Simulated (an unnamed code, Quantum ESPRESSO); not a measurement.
# Work function of Zr(0001), 4 layers, one monolayer of Ga on top sites, part 4 of 5

Wanted: work functions and the surface dipole of Zr(0001), 4 layers, one monolayer of Ga on top sites at several levels, with their cost.

Quantum ESPRESSO 7.5; plane-wave DFT, PBE, GBRV ultrasoft pseudopotentials; geometry and cross-check by the unnamed code with PAW datasets.

So far. Step 7 (Projected density of states): The atomic orbitals miss 0.1 % of the occupied states; for empty states the projections can miss much more. Step 8 (Self-consistent run: open boundaries by the effective …): More iterations help only where the error still falls; otherwise the mixing, the start or the set-up has to change.

## 9. Ground state: rev-vdW-DF2, GBRV ultrasoft

The geometry stays; functional or pseudopotentials change.

Level of this step: plane-wave DFT, rev-vdW-DF2, GBRV ultrasoft pseudopotentials made under PBE (Quantum ESPRESSO 7.5). input_dft overrides the functional of the files.

File gbrv-vdw-df2-b86r.in:

```
&control
  prefix = 'gbrv-vdw-df2-b86r'
  outdir = './out'
  pseudo_dir = './pseudo'
  calculation = 'scf'
  tprnfor = .true.
/
&system
  ibrav = 0
  nat = 5
  ntyp = 2
  ecutwfc = 40
  ecutrho = 200
  input_dft = 'vdw-df2-b86r'
  occupations = 'smearing'
  smearing = 'mv'
  degauss = 0.02
  assume_isolated = 'esm'
  esm_bc = 'bc1'
/
&electrons
  conv_thr = 1e-07
  mixing_beta = 0.4
  electron_maxstep = 120
  mixing_mode = 'local-TF'
/
ATOMIC_SPECIES
  Zr  91.2240  zr_pbe_v1.uspp.F.UPF
  Ga  69.7230  ga_pbe_v1.4.uspp.F.UPF
CELL_PARAMETERS angstrom
  3.22999999998630 0.00000000000000 0.00000000000000
  1.61499999999315 2.79726205421187 0.00000000000000
  0.00000000000000 0.00000000000000 26.71808500000000
ATOMIC_POSITIONS crystal
  Zr  0.666666666667 0.666666666667 -0.198229151754
  Zr  0.000000000000 0.000000000000 -0.101938755154
  Zr  0.666666666667 0.666666666667 -0.003242353526
  Zr  -0.000000000000 0.000000000000 0.090019284549
  Ga  -0.000000000000 0.000000000000 0.198229151754
K_POINTS automatic
  12 12 1 0 0 0
```

Command:

```bash
OMP_NUM_THREADS=1 mpirun -n 4 pw.x -nk 4 -in gbrv-vdw-df2-b86r.in > gbrv-vdw-df2-b86r.out
```

Output:

```text
[banner, memory and clock lines left out]
Program PWSCF v.7.5 starts

          URL

     IMPORTANT: XC functional enforced from input :
     Exchange-correlation= VDW-DF2-B86R
                           (   1   4  26   0   2   0   0)
     Any further DFT definition will be discarded
     Please, verify this is what you really want

     Message from routine setup:
     using ibrav=0 with symmetry is DISCOURAGED, use correct ibrav instead

     G-vector sticks info

     bravais-lattice index     =            0
     lattice parameter (alat)  =       6.1038  a.u.
     unit-cell volume          =    1629.0620 (a.u.)^3
     number of atoms/cell      =            5
     number of atomic types    =            2
     number of electrons       =        67.00
     number of Kohn-Sham states=           41
     kinetic-energy cutoff     =      40.0000  Ry
     charge density cutoff     =     200.0000  Ry
     scf convergence threshold =      1.0E-07
     mixing beta               =       0.4000
     number of iterations used =            8  local-TF  mixing
     Exchange-correlation= VDW-DF2-B86R
                           (   1   4  26   0   2   0   0)

     Effective Screening Medium Method
     Boundary Conditions: Vacuum-Slab-Vacuum
     total charge in unit cell        =   0.0000
     grid points for fit at edges     =        4

     celldm(1)=   6.103815  celldm(2)=   0.000000  celldm(3)=   0.000000
     celldm(4)=   0.000000  celldm(5)=   0.000000  celldm(6)=   0.000000

     crystal axes: (cart. coord. in units of alat)
               a(1) = (   1.000000   0.000000   0.000000 )
               a(2) = (   0.500000   0.866025   0.000000 )
               a(3) = (   0.000000   0.000000   8.271853 )

     reciprocal axes: (cart. coord. in units 2 pi/alat)
               b(1) = (  1.000000 -0.577350  0.000000 )
               b(2) = (  0.000000  1.154701  0.000000 )
               b(3) = (  0.000000  0.000000  0.120892 )

     PseudoPot. # 1 for Zr read from file:
     ./pseudo/zr_pbe_v1.uspp.F.UPF
     Pseudo is Ultrasoft + core correction, Zval = 12.0
     Generated by new atomic code, or converted to UPF format
     Using radial grid of  887 points,  6 beta functions with:
                l(1) =   0
                l(2) =   0
                l(3) =   1
                l(4) =   1
                l(5) =   2
                l(6) =   2
     Q(r) pseudized with  6 coefficients,  rinner =    1.200   1.200   1.200
                                                       1.200   1.200

     PseudoPot. # 2 for Ga read from file:
     ./pseudo/ga_pbe_v1.4.uspp.F.UPF
     Pseudo is Ultrasoft + core correction, Zval = 19.0
     Generated by new atomic code, or converted to UPF format
     Using radial grid of  871 points,  6 beta functions with:
                l(1) =   0
                l(2) =   0
                l(3) =   1
                l(4) =   1
[...]
ethr =  1.00E-02,  avg # of iterations = 54.6

     negative rho (up, down):  6.614E+01 0.000E+00

     total energy              =   -4481.42854835 Ry
     estimated scf accuracy    <   15500.90480536 Ry

     iteration # 20     ecut=    40.00 Ry     beta= 0.40
     Davidson diagonalization with overlap
     ethr =  1.00E-02,  avg # of iterations = 12.3

     negative rho (up, down):  6.663E+01 0.000E+00

     total energy              =   -4652.08789975 Ry
     estimated scf accuracy    <   14452.21408033 Ry

     iteration # 21     ecut=    40.00 Ry     beta= 0.40
     Davidson diagonalization with overlap
     ethr =  1.00E-02,  avg # of iterations =  1.7

     negative rho (up, down):  8.851E+01 0.000E+00

     total energy              =   -6854.27296810 Ry
     estimated scf accuracy    <   14659.77936260 Ry

     iteration # 22     ecut=    40.00 Ry     beta= 0.40
     Davidson diagonalization with overlap
     c_bands:  2 eigenvalues not converged
     c_bands:  1 eigenvalues not converged
     ethr =  1.00E-02,  avg # of iterations = 79.5

     negative rho (up, down):  7.037E+01 0.000E+00

     total energy              =    7608.30274856 Ry
     estimated scf accuracy    <   20964.61952032 Ry

     iteration # 23     ecut=    40.00 Ry     beta= 0.40
     Davidson diagonalization with overlap
     c_bands:  1 eigenvalues not converged
     c_bands:  1 eigenvalues not converged
     ethr =  1.00E-02,  avg # of iterations = 59.7

     negative rho (up, down):  1.241E+02 0.000E+00

     total energy              =  -30811.70660389 Ry
     estimated scf accuracy    <   13663.22884211 Ry

     iteration # 24     ecut=    40.00 Ry     beta= 0.40
     Davidson diagonalization with overlap
     c_bands:  5 eigenvalues not converged
     c_bands:  8 eigenvalues not converged
     c_bands:  3 eigenvalues not converged
     c_bands:  6 eigenvalues not converged
     ethr =  1.00E-02,  avg # of iterations =107.2

     negative rho (up, down):  1.090E+02 0.000E+00

     total energy              =  -29639.38547654 Ry
     estimated scf accuracy    <   16002.44598105 Ry

     iteration # 25     ecut=    40.00 Ry     beta= 0.40
     Davidson diagonalization with overlap
     ethr =  1.00E-02,  avg # of iterations = 53.2

     negative rho (up, down):  1.109E+02 0.000E+00

     total energy              =  -32816.72301414 Ry
     estimated scf accuracy    <   15867.48529412 Ry

     iteration # 26     ecut=    40.00 Ry     beta= 0.40
     Davidson diagonalization with overlap
     ethr =  1.00E-02,  avg # of iterations = 10.3

     negative rho (up, down):  1.358E+02 0.000E+00

     total energy              =  -48334.34397351 Ry
     estimated scf accuracy    <   16521.31587780 Ry

     iteration # 27     ecut=    40.00 Ry     beta= 0.40
     Davidson diagonalization with overlap
     c_bands:  5 eigenvalues not converged
     c_bands:  5 eigenvalues not converged
     ethr =  1.00E-02,  avg # of iterations = 21.5

     negative rho (up, down):  1.424E+02 0.000E+00

     total energy              =  -75054.29417886 Ry
     estimated scf accuracy    <   19318.79476421 Ry

     iteration # 28     ecut=    40.00 Ry     beta= 0.40
     Davidson diagonalization with overlap

 %%%%%%%%%%%%%%%%%%%%%%%%%%%%%%%%%%%%%%%%%%%%%%%%%%%%%%%%%%%%%%%%%%%%%%%%%%%%%%
     Error in routine c_bands (1):
     too many bands are not converged
 %%%%%%%%%%%%%%%%%%%%%%%%%%%%%%%%%%%%%%%%%%%%%%%%%%%%%%%%%%%%%%%%%%%%%%%%%%%%%%

     stopping ...
[the rest left out]
```

Residual by cycle:

cycle, log10 residual and a bar from the least value:
```
        1        3.6 ##################
        3        2.5 
        6        4.0 #########################
        8        4.0 #########################
       10        4.1 ###########################
       13        3.8 #####################
       15        4.1 ##########################
       18        4.2 ############################
       20        4.2 ###########################
       22        4.3 ##############################
       25        4.2 ############################
       27        4.3 #############################
```

The program stopped the run after its cycles had begun.

After 27 cycles the residual stands at 19319, against 4806 at cycle 14 and a least value of 341.

The message: “c_bands (1): too many bands are not converged”. The message is a late symptom: the SCF loop had diverged, with an estimated accuracy of 1.93e+04 Ry in its last cycle.

## 10. Ground state: LDA, GBRV ultrasoft

Level of this step: plane-wave DFT, LDA, GBRV ultrasoft pseudopotentials (Quantum ESPRESSO 7.5).

gbrv-lda.in is the input of step 9 with these lines changed:

```diff
@@ -1,3 +1,3 @@
 &control
-  prefix = 'gbrv-vdw-df2-b86r'
+  prefix = 'gbrv-lda'
   outdir = './out'
@@ -13,3 +13,2 @@
   ecutrho = 200
-  input_dft = 'vdw-df2-b86r'
   occupations = 'smearing'
@@ -27,4 +26,4 @@
 ATOMIC_SPECIES
-  Zr  91.2240  zr_pbe_v1.uspp.F.UPF
-  Ga  69.7230  ga_pbe_v1.4.uspp.F.UPF
+  Zr  91.2240  zr_lda_v1.uspp.F.UPF
+  Ga  69.7230  ga_lda_v1.4.uspp.F.UPF
 CELL_PARAMETERS angstrom
```

Command:

```bash
OMP_NUM_THREADS=1 mpirun -n 4 pw.x -nk 4 -in gbrv-lda.in > gbrv-lda.out
```

Output:

```text
[banner, memory and clock lines left out]
Program PWSCF v.7.5 starts

          URL

     Message from routine setup:
     using ibrav=0 with symmetry is DISCOURAGED, use correct ibrav instead

     G-vector sticks info

     bravais-lattice index     =            0
     lattice parameter (alat)  =       6.1038  a.u.
     unit-cell volume          =    1629.0620 (a.u.)^3
     number of atoms/cell      =            5
     number of atomic types    =            2
     number of electrons       =        67.00
     number of Kohn-Sham states=           41
     kinetic-energy cutoff     =      40.0000  Ry
     charge density cutoff     =     200.0000  Ry
     scf convergence threshold =      1.0E-07
     mixing beta               =       0.4000
     number of iterations used =            8  local-TF  mixing
     Exchange-correlation=  SLA  PZ   NOGX NOGC
                           (   1   1   0   0   0   0   0)

     Effective Screening Medium Method
     Boundary Conditions: Vacuum-Slab-Vacuum
     total charge in unit cell        =   0.0000
     grid points for fit at edges     =        4

     celldm(1)=   6.103815  celldm(2)=   0.000000  celldm(3)=   0.000000
     celldm(4)=   0.000000  celldm(5)=   0.000000  celldm(6)=   0.000000

     crystal axes: (cart. coord. in units of alat)
               a(1) = (   1.000000   0.000000   0.000000 )
               a(2) = (   0.500000   0.866025   0.000000 )
               a(3) = (   0.000000   0.000000   8.271853 )

     reciprocal axes: (cart. coord. in units 2 pi/alat)
               b(1) = (  1.000000 -0.577350  0.000000 )
               b(2) = (  0.000000  1.154701  0.000000 )
               b(3) = (  0.000000  0.000000  0.120892 )

     PseudoPot. # 1 for Zr read from file:
     ./pseudo/zr_lda_v1.uspp.F.UPF
     Pseudo is Ultrasoft + core correction, Zval = 12.0
     Generated by new atomic code, or converted to UPF format
     Using radial grid of  887 points,  6 beta functions with:
                l(1) =   0
                l(2) =   0
                l(3) =   1
                l(4) =   1
                l(5) =   2
                l(6) =   2
     Q(r) pseudized with  6 coefficients,  rinner =    1.200   1.200   1.200
                                                       1.200   1.200

     PseudoPot. # 2 for Ga read from file:
     ./pseudo/ga_lda_v1.4.uspp.F.UPF
     Pseudo is Ultrasoft + core correction, Zval = 19.0
     Generated by new atomic code, or converted to UPF format
     Using radial grid of  871 points,  6 beta functions with:
                l(1) =   0
                l(2) =   0
                l(3) =   1
                l(4) =   1
                l(5) =   2
                l(6) =   2
     Q(r) pseudized with  8 coefficients,  rinner =    1.250   1.250   1.250
                                                       1.250   1.250

[...]
total energy              =    -812.27108669 Ry
     estimated scf accuracy    <       4.52871529 Ry

     iteration #112     ecut=    40.00 Ry     beta= 0.40
     Davidson diagonalization with overlap
     ethr =  5.69E-03,  avg # of iterations =  1.0

     negative rho (up, down):  5.852E-01 0.000E+00

     total energy              =    -811.99473085 Ry
     estimated scf accuracy    <       3.53539945 Ry

     iteration #113     ecut=    40.00 Ry     beta= 0.40
     Davidson diagonalization with overlap
     ethr =  5.28E-03,  avg # of iterations =  1.0

     negative rho (up, down):  4.955E-01 0.000E+00

     total energy              =    -812.00987248 Ry
     estimated scf accuracy    <       6.68483798 Ry

     iteration #114     ecut=    40.00 Ry     beta= 0.40
     Davidson diagonalization with overlap
     ethr =  5.28E-03,  avg # of iterations =  1.0

     negative rho (up, down):  3.764E-01 0.000E+00

     total energy              =    -811.66789016 Ry
     estimated scf accuracy    <       3.65519565 Ry

     iteration #115     ecut=    40.00 Ry     beta= 0.40
     Davidson diagonalization with overlap
     ethr =  5.28E-03,  avg # of iterations =  1.0

     negative rho (up, down):  3.607E-01 0.000E+00

     total energy              =    -812.13944394 Ry
     estimated scf accuracy    <      10.70028860 Ry

     iteration #116     ecut=    40.00 Ry     beta= 0.40
     Davidson diagonalization with overlap
     ethr =  5.28E-03,  avg # of iterations =  1.0

     negative rho (up, down):  3.743E-01 0.000E+00

     total energy              =    -811.72482563 Ry
     estimated scf accuracy    <      23.05651796 Ry

     iteration #117     ecut=    40.00 Ry     beta= 0.40
     Davidson diagonalization with overlap
     ethr =  5.28E-03,  avg # of iterations =  1.0

     negative rho (up, down):  3.612E-01 0.000E+00

     total energy              =    -811.92266178 Ry
     estimated scf accuracy    <       2.40594716 Ry

     iteration #118     ecut=    40.00 Ry     beta= 0.40
     Davidson diagonalization with overlap
     ethr =  3.59E-03,  avg # of iterations =  1.0

     negative rho (up, down):  4.087E-01 0.000E+00

     total energy              =    -812.02733268 Ry
     estimated scf accuracy    <       7.14769890 Ry

     iteration #119     ecut=    40.00 Ry     beta= 0.40
     Davidson diagonalization with overlap
     ethr =  3.59E-03,  avg # of iterations =  1.0

     negative rho (up, down):  3.818E-01 0.000E+00

     total energy              =    -812.03760637 Ry
     estimated scf accuracy    <      17.98026740 Ry

     iteration #120     ecut=    40.00 Ry     beta= 0.40
     Davidson diagonalization with overlap
     ethr =  3.59E-03,  avg # of iterations =  1.0

     negative rho (up, down):  4.144E-01 0.000E+00

     total energy              =    -812.05661889 Ry
     estimated scf accuracy    <      18.17365352 Ry

     End of self-consistent calculation

     convergence NOT achieved after 120 iterations: stopping

     XML data file, charge density

Note: The following floating-point exceptions are signalling: IEEE_DIVIDE_BY_ZERO IEEE_UNDERFLOW_FLAG
Note: The following floating-point exceptions are signalling: IEEE_DIVIDE_BY_ZERO IEEE_UNDERFLOW_FLAG
Note: The following floating-point exceptions are signalling: IEEE_DIVIDE_BY_ZERO IEEE_UNDERFLOW_FLAG
Note: The following floating-point exceptions are signalling: IEEE_DIVIDE_BY_ZERO IEEE_UNDERFLOW_FLAG
```

The run ended without convergence. The estimated SCF accuracy went from 3.81e+03 Ry in the first cycle kept to 2.41 Ry at best and 18.2 Ry in the last.

More iterations help only where the error still falls; otherwise the mixing, the start or the set-up has to change.

[end of part 4 of 5]

[Logs are printed without paths, hosts, clocks, repeated set-up lines and the standing remarks that a program may print on its own settings, such as how far it seeks lower states.]

[Hosts, paths, dates, database ids (printed as entryN), source tags and the programs' standing remarks are cut or masked in the printed files.]

[Maps of the electrostatic potential energy from the unnamed code leave out the sawtooth potential of an applied field or a dipole correction, so their vacuum need not be flat; planar profiles and work functions include it.]
